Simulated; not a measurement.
# The stack of 1T-SbSI under antimonene, upper layer turned by 180° under a gate

Wanted: Fermi level and gate voltage of the stack of 1T-SbSI under antimonene, upper layer turned by 180° as it is charged.

Method: plane-wave DFT, PBE-D3(BJ), built-in PAW, in the first sound run; inputs show where later runs differ.

**1. The structure**

The cell holds 5 atoms: 1 I, 3 Sb and 1 S. Its edges and angles: a = 4.129 Å, b = 4.129 Å, c = 46.022 Å, α = 90.0°, β = 90.0°, γ = 120.0°. Regions: layer 1: 1T-SbSI, 3 atoms (1 I, 1 Sb and 1 S); layer 2: antimonene, 2 atoms (2 Sb). Vacuum lies along c.

**2. Relaxing the slab**

The starting cell is a guess, so the in-plane lattice and the atoms are relaxed first, with the slab cut off from its images along the normal.

Contents of input.yaml:

```yaml
crystal:
  lattice:
    - [4.1285, 0.0, 0.0]
    - [-2.06425, 3.5753858795, 0.0]
    - [0.0, 0.0, 46.0219264509]
  atoms:
    - { symbol: I, position: [0.6666666667, 0.3333333333, 0.4182788832] }
    - { symbol: Sb, position: [0.0, 0.0, 0.4573059955] }
    - { symbol: S, position: [0.3333333333, 0.6666666667, 0.4806823216] }
    - { symbol: Sb, position: [0.6666666667, 0.3333333333, 0.5458686411] }
    - { symbol: Sb, position: [0.0, 0.0, 0.5817211168] }
  periodic: [true, true, false]
kpoints:
  mp_grid: { grid: [12, 12, 1] }
hamiltonian:
  xc: pbe
  dispersion: d3bj
scf:
  occupations: { method: fermi_dirac, width: 0.05 }
  convergence: { dr2_threshold: 1.0e-09 }
relax:
  f_tol: 0.004
  max_steps: 90
  cell: {}
output:
  write_potential: true
  write_density: true
  volumetric_format: npy
```

The run is started by

```sh
$ dft run input.yaml --threads 4 --pin off --max-ram 12288MiB --backend cpu --events-out ev --progress --plain --runs-dir out
```

Numbers of over 12 decimals in the logs are rounded to 6 here.

What it wrote:

```text
Warning: relax.cell: scf.convergence.dr2_threshold = 1e-9 eV is looser than the 1.62856950417e-10 eV advised for a relaxation that steers and ends on the stress (1e-10 eV for each atom of the cell: 5, times the square of relax.cell.stress_2d_tol = 0.05 N/m over 17.5 Å (the atoms' height at the walk's start and 5 Å past either face), 2.854e-2 GPa, over a crystal's default 0.05). What an SCF threshold leaves in a stress goes as its square root, and in the free energy as the threshold itself, and one threshold admits the most on a small cell: [figures from the program's tests cut] Set scf.convergence.dr2_threshold to 1.62856950417e-10 eV or tighter. [rest of the remark cut]
Engine: dft, aarch64-unknown-linux-gnu
Pseudopotentials: kind: paw
Pseudopotential: I, paw, valence charge 17, recommended cutoff 420 eV (normal), I.paw
Pseudopotential: Sb, paw, valence charge 15, recommended cutoff 420 eV (normal), Sb.paw
Pseudopotential: S, paw, valence charge 6, recommended cutoff 420 eV (normal), S.paw
Functional definition: PBE
  parameter kappa = 0.804
  parameter beta = 0.066725
  exchange = pbe_x(kappa = kappa, mu = beta*pi^2/3)
  correlation = pbe_c(beta = beta)
Crystal: 5 atoms, lattice volume = 679.329 Å³
Basis set: ecut = 420 eV, 13089 PW (Γ), exchange–correlation on 60×60×640 points (8 copies of the dense FFT grid, shifted against one another)
Bands: 41, of which v1, the nominal top of the filled ones, is band 34 counted from 1 (33 counted from 0)
Symmetry: 6 space group operations
Space group: P3m1 (ITA 156), of the structure as read, at distance tolerance 8.8e-5 Å
k-points: 19 of 144 (time reversal used)
Non-local potential: I, projectors of the file, l = 0: 2, l = 1: 2, l = 2: 2, l = 3: 2
Non-local potential: Sb, projectors of the file, l = 0: 2, l = 1: 2, l = 2: 2, l = 3: 2
Non-local potential: S, projectors of the file, l = 0: 2, l = 1: 2, l = 2: 2
PAW form: soft (Blöchl's): semilocal exchange-correlation on the pseudo side does not see the compensation charge
PAW one-centre angular grid: I, 590 points (default); XC on 64 Gauss nodes
PAW one-centre angular grid: Sb, 590 points (default); XC on 64 Gauss nodes
PAW one-centre angular grid: S, 110 points (default); XC on 64 Gauss nodes
Initial density: superposition of atomic densities (neutral atoms: chi_scale 0, normalization atom), corrected by the library's trained network
Initial wavefunctions: pseudopotential atomic-orbital guess
Functional: x = pbe(κ = 0.804, μ = 0.219515), c = pbe(β = 0.066725)
SCF iter   1: F=—  HF=-27870.271536 eV  |F-HF|=—  |Δ(HF+E_count)|=         —  Δρ=1.29e-3  dr2=4.42e-1  ethr=1.77e-3  ⟨swp⟩=18.8  Hψ=5329  notcnv=0  defer=2
preconditioner: auto → Resta (q_TF=auto, 1.859 Å⁻¹)  ε∞=1.8  [insulator: Δε(μ)=0.795 eV  Ē_g=8.429 eV  σ=0.050 eV  W_gap=1.00  n_scr=80 (ndim 8)  ℏωp=7.5 eV  f_vac=0.749  D(μ)=0.00/eV (n_scr^D=0)  ε∞_Penn≈1.8  vacuum switching on, ρ_ref=5.2e-3 e/Å³]
SCF iter   2: F=—  HF=-27870.489664 eV  |F-HF|=—  |Δ(HF+E_count)|=   2.18e-1  Δρ=4.78e-3  dr2=6.49e0  ethr=6.49e-4  ⟨swp⟩=4.5  Hψ=1483  notcnv=0  defer=26  recentre
preconditioner: auto → LDOS  [metal: Δε(μ)=0.049 eV  Ē_g=8.173 eV  σ=0.050 eV  W_gap=0.24  n_scr=80 (ndim 8)  ℏωp=7.4 eV  f_vac=0.749  D(μ)=1.45/eV (n_scr^D=8)  β→1.0]
SCF iter   3: F=—  HF=-27870.243663 eV  |F-HF|=—  |Δ(HF+E_count)|=   2.46e-1  Δρ=8.97e-4  dr2=2.23e-1  ethr=6.49e-4  ⟨swp⟩=4.2  Hψ=1435  notcnv=0  defer=18
SCF iter   4: F=—  HF=-27870.224641 eV  |F-HF|=—  |Δ(HF+E_count)|=   1.90e-2  Δρ=5.59e-4  dr2=6.31e-2  ethr=3.28e-4  ⟨swp⟩=2.9  Hψ=1255  notcnv=0  defer=19
SCF iter   5: F=—  HF=-27870.217940 eV  |F-HF|=—  |Δ(HF+E_count)|=   6.70e-3  Δρ=2.75e-4  dr2=1.75e-3  ethr=9.27e-5  ⟨swp⟩=2.9  Hψ=1149  notcnv=0  defer=20
SCF iter   6: F=—  HF=-27870.217708 eV  |F-HF|=—  |Δ(HF+E_count)|=   2.31e-4  Δρ=1.11e-4  dr2=9.33e-5  ethr=2.57e-6  ⟨swp⟩=2.5  Hψ=1247  notcnv=0  defer=17
SCF iter   7: F=—  HF=-27870.217736 eV  |F-HF|=—  |Δ(HF+E_count)|=   2.77e-5  Δρ=4.42e-5  dr2=1.61e-4  ethr=1.37e-7  ⟨swp⟩=3.4  Hψ=1549  notcnv=0  defer=17
SCF iter   8: F=—  HF=-27870.217728 eV  |F-HF|=—  |Δ(HF+E_count)|=   8.32e-6  Δρ=1.67e-5  dr2=1.90e-5  ethr=1.37e-7  ⟨swp⟩=2.2  Hψ=861  notcnv=0  defer=17
SCF iter   9: F=—  HF=-27870.217722 eV  |F-HF|=—  |Δ(HF+E_count)|=   6.09e-6  Δρ=8.06e-6  dr2=7.16e-6  ethr=2.80e-8  ⟨swp⟩=2.9  Hψ=1003  notcnv=0  defer=17
SCF iter  10: F=—  HF=-27870.217724 eV  |F-HF|=—  |Δ(HF+E_count)|=   2.73e-6  Δρ=3.71e-6  dr2=1.64e-6  ethr=1.05e-8  ⟨swp⟩=1.9  Hψ=930  notcnv=0  defer=17
SCF iter  11: F=—  HF=-27870.217774 eV  |F-HF|=—  |Δ(HF+E_count)|=   5.00e-5  Δρ=1.05e-6  dr2=9.10e-9  ethr=2.41e-9  ⟨swp⟩=1.8  Hψ=928  notcnv=0  defer=17
SCF iter  12: F=—  HF=-27870.217774 eV  |F-HF|=—  |Δ(HF+E_count)|=   1.71e-8  Δρ=3.75e-7  dr2=1.06e-9  ethr=1.34e-11  ⟨swp⟩=3.5  Hψ=1519  notcnv=0  defer=17
SCF iter  13: F=-27870.217774 eV  HF=-27870.217774 eV  |F-HF|=7.57e-10  |Δ(HF+E_count)|=   3.71e-9  Δρ=1.13e-7  dr2=1.58e-10  ethr=1.47e-12  ⟨swp⟩=10.9  Hψ=5146  notcnv=0
SCF 1 converged in 13 iterations: F = -27870.217774 eV  dr2 = 1.58e-10
  greatest PAW one-centre occupation: 0.999 electrons in one spin orbital (limit 2), on the I atom at site 0 (counted from 0), in its partial waves of l = 2
relax step   1: F+E_penalty+E_count = -27870.21777436 eV  Δ(F+E_penalty+E_count) = +0.000e0 eV  max|allowed force component| = 1.773e0 eV/Å  Δτ_max = 0.0000 Å  P = +2.232 N/m  Ω = 679.329 Å³  fix = [c, alpha, beta]  reactions: c +0.000 N/m  (13 SCF iters, accepted)
Crystal: 5 atoms, lattice volume = 681.448 Å³
Basis set: ecut = 420 eV, 13125 PW (Γ), exchange–correlation on 60×60×640 points (8 copies of the dense FFT grid, shifted against one another)
Initial density: handed on by an earlier stage of this run
Initial wavefunctions: those handed on with the density
iter 1 solved again at ethr=5.12e-4 eV; its pass at ethr=3.10e-3 eV (dr2=3.48e-1 eV) is discarded
SCF iter   1: F=—  HF=-27870.615719 eV  |F-HF|=—  |Δ(HF+E_count)|=         —  Δρ=2.80e-3  dr2=3.63e-1  ethr=5.12e-4  ⟨swp⟩=2.0  Hψ=4728  notcnv=0
preconditioner: auto → LDOS  [insulator: Δε(μ)=0.213 eV  Ē_g=8.304 eV  σ=0.050 eV  W_gap=0.75  n_scr=80 (ndim 8)  ℏωp=7.5 eV  f_vac=0.745  D(μ)=0.12/eV (n_scr^D=2)  ε∞_Penn≈1.8  β→1.0]
SCF iter   2: F=—  HF=-27871.066127 eV  |F-HF|=—  |Δ(HF+E_count)|=   4.50e-1  Δρ=8.32e-3  dr2=6.08e0  ethr=5.12e-4  ⟨swp⟩=5.6  Hψ=2536  notcnv=0  defer=11  recentre
[...]
SCF iter   8: F=—  HF=-27870.647383 eV  |F-HF|=—  |Δ(HF+E_count)|=   4.21e-6  Δρ=1.32e-5  dr2=1.22e-6  ethr=1.61e-8  ⟨swp⟩=2.5  Hψ=1102  notcnv=0  defer=16
SCF iter   9: F=—  HF=-27870.647425 eV  |F-HF|=—  |Δ(HF+E_count)|=   4.17e-5  Δρ=3.27e-6  dr2=5.46e-8  ethr=1.80e-9  ⟨swp⟩=2.8  Hψ=1414  notcnv=0  defer=16
SCF iter  10: F=—  HF=-27870.647425 eV  |F-HF|=—  |Δ(HF+E_count)|=   4.36e-8  Δρ=9.79e-7  dr2=1.44e-8  ethr=8.03e-11  ⟨swp⟩=3.2  Hψ=1645  notcnv=0  defer=16
SCF iter  11: F=—  HF=-27870.647425 eV  |F-HF|=—  |Δ(HF+E_count)|=   3.49e-9  Δρ=3.86e-7  dr2=4.64e-9  ethr=2.11e-11  ⟨swp⟩=3.1  Hψ=1513  notcnv=0  defer=16
SCF iter  12: F=—  HF=-27870.647425 eV  |F-HF|=—  |Δ(HF+E_count)|=  9.60e-10  Δρ=2.54e-7  dr2=4.98e-9  ethr=6.83e-12  ⟨swp⟩=2.4  Hψ=960  notcnv=0  defer=16
SCF iter  13: F=-27870.647425 eV  HF=-27870.647425 eV  |F-HF|=4.51e-10  |Δ(HF+E_count)|=  1.09e-10  Δρ=1.31e-7  dr2=7.20e-10  ethr=1.47e-12  ⟨swp⟩=9.7  Hψ=5335  notcnv=0
SCF 3 converged in 13 iterations: F = -27870.647425 eV  dr2 = 7.20e-10
relax step   3: F+E_penalty+E_count = -27870.64742518 eV  Δ(F+E_penalty+E_count) = -6.993e-2 eV  max|allowed force component| = 2.690e-1 eV/Å  Δτ_max = 0.1938 Å  P = -0.183 N/m  Ω = 668.166 Å³  energy of the carried Pulay correction = +4.167e-4 eV  fix = [c, alpha, beta]  reactions: c -0.000 N/m  (13 SCF iters, accepted)
[...]
relax step   4: F+E_penalty+E_count = -27870.65489324 eV  Δ(F+E_penalty+E_count) = -7.468e-3 eV  max|allowed force component| = 1.014e-1 eV/Å  Δτ_max = 0.1047 Å  P = +0.369 N/m  Ω = 667.981 Å³  energy of the carried Pulay correction = +4.236e-4 eV  fix = [c, alpha, beta]  reactions: c +0.000 N/m  (13 SCF iters, accepted)
[...]
relax step   5: F+E_penalty+E_count = -27870.65705073 eV  Δ(F+E_penalty+E_count) = -2.157e-3 eV  max|allowed force component| = 4.891e-2 eV/Å  Δτ_max = 0.0158 Å  P = +0.202 N/m  Ω = 670.938 Å³  energy of the carried Pulay correction = +3.125e-4 eV  fix = [c, alpha, beta]  reactions: c +0.000 N/m  (10 SCF iters, accepted)
[...]
relax step   6: F+E_penalty+E_count = -27870.65827384 eV  Δ(F+E_penalty+E_count) = -1.223e-3 eV  max|allowed force component| = 2.765e-2 eV/Å  Δτ_max = 0.0392 Å  P = -0.025 N/m  Ω = 676.097 Å³  energy of the carried Pulay correction = +1.199e-4 eV  fix = [c, alpha, beta]  reactions: c -0.000 N/m  (11 SCF iters, accepted)
[...]
relax step   7: F+E_penalty+E_count = -27870.65836938 eV  Δ(F+E_penalty+E_count) = -9.553e-5 eV  max|allowed force component| = 2.551e-3 eV/Å  Δτ_max = 0.0075 Å  P = +0.013 N/m  Ω = 676.504 Å³  energy of the carried Pulay correction = +1.048e-4 eV  fix = [c, alpha, beta]  reactions: c +0.000 N/m  (8 SCF iters, accepted)
Initial wavefunctions: pseudopotential atomic-orbital guess (no wavefunctions were taken with the density)
iter 1 solved again at ethr=3.37e-6 eV; its pass at ethr=3.10e-3 eV (dr2=2.29e-3 eV) is discarded
SCF iter   1: F=—  HF=-27870.658230 eV  |F-HF|=—  |Δ(HF+E_count)|=         —  Δρ=2.00e-6  dr2=1.41e-8  ethr=3.37e-6  ⟨swp⟩=4.9  Hψ=7811  notcnv=0
eigensolver tolerance schedule: the retry pair's looser diagonalisation over-reported the residual by 163293.61 of it (diagonalisation noise at an unbounded share of the residual, at the tolerance the schedule requests for it); recorded, not acted on — ethr = c·dr2/N_el stays at c = 1.0e-1
SCF iter   2: F=—  HF=-27870.658272 eV  |F-HF|=—  |Δ(HF+E_count)|=   4.19e-5  Δρ=1.18e-6  dr2=1.11e-8  ethr=2.07e-11  ⟨swp⟩=6.6  Hψ=3229  notcnv=0
SCF iter   3: F=—  HF=-27870.658272 eV  |F-HF|=—  |Δ(HF+E_count)|=  2.18e-11  Δρ=7.91e-7  dr2=1.48e-8  ethr=1.63e-11  ⟨swp⟩=1.9  Hψ=883  notcnv=0
SCF iter   4: F=—  HF=-27870.658272 eV  |F-HF|=—  |Δ(HF+E_count)|=  8.00e-11  Δρ=7.08e-7  dr2=6.95e-9  ethr=1.63e-11  ⟨swp⟩=1.6  Hψ=820  notcnv=0
SCF iter   5: F=—  HF=-27870.658272 eV  |F-HF|=—  |Δ(HF+E_count)|=   1.03e-9  Δρ=3.98e-7  dr2=2.43e-9  ethr=1.02e-11  ⟨swp⟩=2.1  Hψ=890  notcnv=0
SCF iter   6: F=-27870.658272 eV  HF=-27870.658272 eV  |F-HF|=3.78e-10  |Δ(HF+E_count)|=  4.44e-10  Δρ=1.83e-7  dr2=1.22e-10  ethr=1.47e-12  ⟨swp⟩=14.4  Hψ=5977  notcnv=0
SCF 8 converged in 6 iterations: F = -27870.658272 eV  dr2 = 1.22e-10
relax step   8: F+E_penalty+E_count = -27870.65827233 eV  Δ(F+E_penalty+E_count) = +9.705e-5 eV  max|allowed force component| = 2.549e-3 eV/Å  Δτ_max = 0.0000 Å  P = +0.012 N/m  Ω = 676.504 Å³  fix = [c, alpha, beta]  reactions: c +0.000 N/m  stress off target by 1.23e-2 N/m on what of the cell is left free  SCF on the basis re-selected at this cell (its energy is not comparable with the rows above)  (6 SCF iters)
basis re-selected at this cell: Δ(F+E_penalty+E_count) = +9.705e-5 eV, ΔP = -0.001 N/m vs the last step (what re-selecting the basis moved, of the pressure what is left beyond the Pulay correction that the steps carried, after the strain that the cell walked since its last selection, with what the two solves' SCF thresholds leave and, on support functions, any second-order correction that the steps lacked; it is no m [...]
SCF converged after 6 iterations
Free energy (F): -27870.658272 eV
Harris-Foulkes:  -27870.658272 eV  (|F-HF|=3.78e-10)
Internal energy: -27870.657976 eV  (E = F + TS)
E sigma→0 (E₀):  -27870.658124 eV
Entropy (-TS):   -0.000296 eV (-0.059 meV/atom)
Fermi energy:    -4.366765 eV
--- Per-component energies (eV) ---
  E_band       = -1798.930817
  E_kinetic    = 913.475885
  E_local      = -241733.817177  (includes V_loc(G=0)·N_el)
  E_nonlocal   = 1022.530506
  E_hartree    = 120200.362259
  E_xc         = -639.403148
  E_vxc        = -502.993098  (∫ρ·V_xc dr)
  E_paw        = -19139.236619  (= ΣΔE_a)
  E_vpaw       = -1898.853061  (= ΣTr[D̂ρ^β])
  E_aug_tail   = -0.000016  (compensation charges beyond the density's cutoff)
  E_ewald      = 111507.066282
  E_disp       = -1.635948  (pairwise vdW)
  E_smearing   = -0.000296  (= −TS)
  E_closure    = 0.000000  (closes the sum)
  Σ components = -27870.658272   (vs F -27870.658272, Δ=0.00e0)
--- Forces (eV/Å), atoms counted from 1 ---
  atom   1  I     -0.00000000     0.00000000     0.00039315
  atom   2  Sb     0.00000000     0.00000000    -0.00254879
  atom   3  S      0.00000000    -0.00000000     0.00233731
  atom   4  Sb    -0.00000000    -0.00000000     0.00195417
  atom   5  Sb     0.00000000     0.00000000    -0.00213567
  max |Σ_I F_I| component: 1.64e-7 eV/Å
--- 2D stress c σ (N/m, compression-positive) ---
        0.012310      -0.000000      -0.000000
       -0.000000       0.012310       0.000000
       -0.000000       0.000000       0.000000
  P = ½ c Tr σ = 0.0123 N/m
--- Band table (eV; the first three rows and the last of 19) ---
  k-point 0: bands = [... 30 lower, -6.4473, -4.9191, -4.9191, -4.5953, -4.2031, -3.5990, -3.5990, -2.7493, ... 3 higher]
  k-point 1: bands = [... 30 lower, -6.4689, -5.5572, -5.0678, -4.6346, -3.9526, -3.4948, -3.4787, -2.4520, ... 3 higher]
  k-point 2: bands = [... 30 lower, -6.5480, -5.9808, -5.4096, -4.9855, -3.7857, -3.2223, -2.9705, -2.6209, ... 3 higher]
  k-point 18: bands = [... 30 lower, -7.2494, -6.8797, -6.2732, -5.8855, -3.3046, -2.3456, -2.3353, -1.9305, ... 3 higher]
  the weakly bound empty levels are not read free of the cell's end (no_gap_told)
--- Relaxed structure (7 steps of the walk, 7 accepted, 1 SCFs on fresh bases) ---
  F+E_penalty+E_count = -27870.65827233 eV   max|allowed force component| = 2.549e-3 eV/Å   (the final SCF, on the basis selected at the relaxed cell)
  cell:  # Å, volume = 676.5045 Å³
    - [4.119909, 0, 0]
    - [-2.059954, 3.567946, 0]
    - [0, 0, 46.0219264509]
  atoms:
    - { symbol: I, position: [0.666667, 0.333333, 0.416247] }
    - { symbol: Sb, position: [2.3658507575974463e-17, -8.881784196952785e-17, 0.461713] }
    - { symbol: S, position: [0.333333, 0.666667, 0.490055] }
    - { symbol: Sb, position: [0.666667, 0.333333, 0.540354] }
    - { symbol: Sb, position: [4.06453393131231e-18, -8.881784196952785e-17, 0.575488] }
```

It took 2.2 min on 4 threads of Arm Neoverse V1, shared host; peak memory 1.3 GiB; 8.8 min of CPU time.

Step by step:

| step | energy less that of the first step (eV) | largest force component (eV/Å) | volume (Å³) |
| --- | --- | --- | --- |
| 1 | 0.0000 | 1.7727 | 679.33 |
| 2 | -0.3597 | 0.5819 | 681.45 |
| 3 | -0.4297 | 0.2690 | 668.17 |
| 4 | -0.4371 | 0.1014 | 667.98 |
| 5 | -0.4393 | 0.0489 | 670.94 |
| 6 | -0.4405 | 0.0277 | 676.10 |
| 7 | -0.4406 | 0.0026 | 676.50 |
| 8* | -0.4405 | 0.0025 | 676.50 |

Relaxation steps marked * repeat the geometry before them on a plane-wave basis chosen anew for their cell, so energy and pressure can jump there.

Forces are held to the 6 operations that the run works with; a distortion that breaks them can't arise in this run.

| cell as run | before | after | change |
| --- | --- | --- | --- |
| a (Å) | 4.129 | 4.120 | -0.2 % |
| b (Å) | 4.129 | 4.120 | -0.2 % |

The atoms that moved most (Å, along periodic axes as changes of fractional coordinates times the final cell, across vacuum about the mean position):

```csv
atom,dx,dy,dz,length
S3,0.000,0.000,0.431,0.431
Sb5,0.000,0.000,-0.287,0.287
Sb4,0.000,0.000,-0.254,0.254
Sb2,0.000,0.000,0.203,0.203
I1,0.000,0.000,-0.094,0.094
```

The relaxed structure:

```xyz
5
Lattice="4.1199 0.0000 0.0000 -2.0600 3.5679 0.0000 0.0000 0.0000 46.0219" Properties=species:S:1:pos:R:3
I     2.0600    1.1893   19.1565
Sb    0.0000    0.0000   21.2489
S     0.0000    2.3786   22.5533
Sb    2.0600    1.1893   24.8681
Sb    0.0000    0.0000   26.4851
```

This step gave:

```
energy at zero smearing : -27870.6581 eV
```

The lattice constant a goes from 4.129 to 4.120 Å.

(Part 1 of 4 ends here.)

[Logs are printed without paths, hosts, clocks, repeated set-up lines and the standing remarks that a program may print on its own settings, such as how far it seeks lower states.]

[Hosts, paths, dates, database ids (printed as entryN), source tags and the programs' standing remarks are cut or masked in the printed files.]

[Maps of the electrostatic potential energy from the program leave out the sawtooth potential of an applied field or a dipole correction, so their vacuum need not be flat; planar profiles and work functions include it.]
